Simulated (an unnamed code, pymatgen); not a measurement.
# What cell gives these lines?

A single-phase powder gives the lines below with neutrons of λ = 1.5402 Å. It contains W, Rh and Ge.

Calculated pattern (pymatgen): kinematic powder neutron diffraction, constant wavelength, bound coherent scattering lengths of natural elements, Lorentz factor 1/(sin² θ cos θ), nuclear scattering alone, isotropic B of 0.74 Å² (W), 1.32 Å² (Rh) and 1.4 Å² (Ge). Listed are lines of intensity 0.5 or more between 10° and 110°.

2θ in degrees (relative intensity): 16.814 (6.6), 24.474 (35), 32.683 (16), 34.447 (58), 36.973 (100), 46.894 (92), 47.881 (79), 49.183 (61), 50.164 (2.6), 52.031 (6.4), 53.594 (13), 59.470 (39), 62.812 (9.1), 68.488 (43), 70.307 (60), 71.098 (1.2), 71.580 (17), 72.627 (13), 73.928 (3.2), 77.973 (5.8), 78.969 (12), 80.467 (44), 80.930 (2.7), 86.840 (5.6), 87.859 (46), 88.835 (20), 90.039 (44), 91.035 (8.1), 92.281 (4.0), 97.199 (17), 100.160 (8.6), 103.127 (31), 105.161 (7.9), 105.463 (21), 107.237 (30), 108.501 (34)

Find the lattice, the cell and the symmetry.

A cell with tetragonal axes accounts for every line: 1/d² = (h² + k²)/a² + l²/c². Least squares over the listed lines gives 1/a² = 0.066742 and 1/c² = 0.009011 Å⁻².

```
2θ (°)  1/d² obs  hkl  1/d² calc
16.814   0.03604  002    0.03604
24.474   0.07575  101    0.07575
32.683   0.13349  110    0.13348
34.447   0.14784  103    0.14784
36.973   0.16953  112    0.16953
46.894   0.26697  200    0.26697
47.881   0.27765  114    0.27766
49.183   0.29201  105    0.29201
50.164   0.30301  202    0.30301
52.031   0.32439  006    0.32439
53.594   0.34271  211    0.34272
59.470   0.41481  213    0.41481
62.812   0.45787  116    0.45787
68.488   0.53393  220    0.53394
70.307   0.55899  215    0.55898
71.098   0.56997  222    0.56998
71.580   0.57669  008    0.57669
72.627   0.59135  206    0.59136
```

(The table shows the first 18 lines; the rest index alike.) Cell: a = 3.8708 Å, c = 10.5346 Å; volume 157.8 Å³.

All indices obey h+k+l=2n, so the lattice is body-centred (I). The space group sets no further condition on zones or rows. Absences alone leave I4, I-4, I4/m, I422, I4mm, I-4m2, I-42m and I4/mmm; intensities must choose among them.

The lines alone don't give the cell's content. In the model, 2 formula units of Ge2Rh2W fill the cell, 15.8 Å³ a site, density 11.26 g/cm³.

Structure used (Ge₂Rh₂W, I4/mmm (no. 139)):

```csv
site,atom,x,y,z
2a,W,0,0,0
4d,Rh,1/2,0,1/4
4e,Ge,0,0,0.3869
```

The structure is made up (other elements in a known structure type) and was relaxed with DFT (PBE) in that symmetry; it need not be stable.

What the underlying runs cost (Ge2Rh2W), all on 4 threads of Intel Xeon Platinum 8488C (Sapphire Rapids), shared host:

| program | run | level | atoms | k-mesh | cutoff | wall time |
| --- | --- | --- | --- | --- | --- | --- |
| pymatgen | neutron powder pattern | – | – | – | – | 1.5 s |
| unnamed code | cell relaxation | PBE | 5 | 9×9×9 | 420 eV | 27 s |

[Logs are printed without paths, hosts, clocks, repeated set-up lines and the standing remarks that a program may print on its own settings, such as how far it seeks lower states.]

[A formula made up here can match a known compound.]
